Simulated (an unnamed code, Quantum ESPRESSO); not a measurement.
# 1T-SnS2, 1 layer, rectangular cell: the upper vacuum level over the valence top of the mesh at a withheld member of a series

Method. Quantum ESPRESSO 7.5, PBE, GBRV ultrasoft. Cell and atoms are first relaxed; each strained cell is then held, the other axis too, and the atoms relax in it. A periodic run with 15 Å of vacuum in the starting cell gives the vacuum levels, and bands follow along a path. The series steps strain along the first axis.

```
strain along the first axis  upper vacuum level over the valence top of the mesh (eV)
                       -4 %                                                     6.485
                       -3 %                                                     6.568
                       -2 %                                                     6.645
                       -1 %                                                     6.716
                        0 %                                                     6.781
                        2 %                                                     6.876
                        3 %                                                     6.888
                        4 %                                                     6.899
```

**Question.** What is the upper vacuum level over the valence top of the mesh at 1 %?

By hand: The rows at 0 % and 2 % give a slope of (6.876 − (6.781))/(2 − (0)) = 0.0475, so a straight line gives 6.829 eV. A parabola through these and the row at -1 % gives 6.834 eV.

**Check.** 6.842 eV. The line misses by −0.013 and the parabola by −0.008 eV.

Caveats: Semilocal gaps are too small; the 1×1 cell can't ripple over many cells under compression as a free sheet would. No spin-orbit coupling.

Wall times in the study that this comes from, which may hold more runs than are used here (PBE, SnS2, 6 atoms), all on 4 MPI ranks of Arm Neoverse V1, shared host:

| program | run | k-mesh | cutoff | runs | wall time |
| --- | --- | --- | --- | --- | --- |
| Quantum ESPRESSO's pw.x | relaxation of atoms | 8×4×1 | 50 Ry | 9 | 61 s to 6.6 min each |
| Quantum ESPRESSO's pw.x | SCF | 8×4×1 | 40 Ry | 9 | 46 to 54 s each |
| Quantum ESPRESSO's pp.x | post-processing | – | – | 9 | 1.2 s each |
| Quantum ESPRESSO's pw.x | bands at fixed density | – | 40 Ry | 9 | 1.8 to 1.9 min each |

Each time is that of one step. Some steps read the files of earlier runs, which need not all be listed here.

[Logs are printed without paths, hosts, clocks, repeated set-up lines and the standing remarks that a program may print on its own settings, such as how far it seeks lower states.]
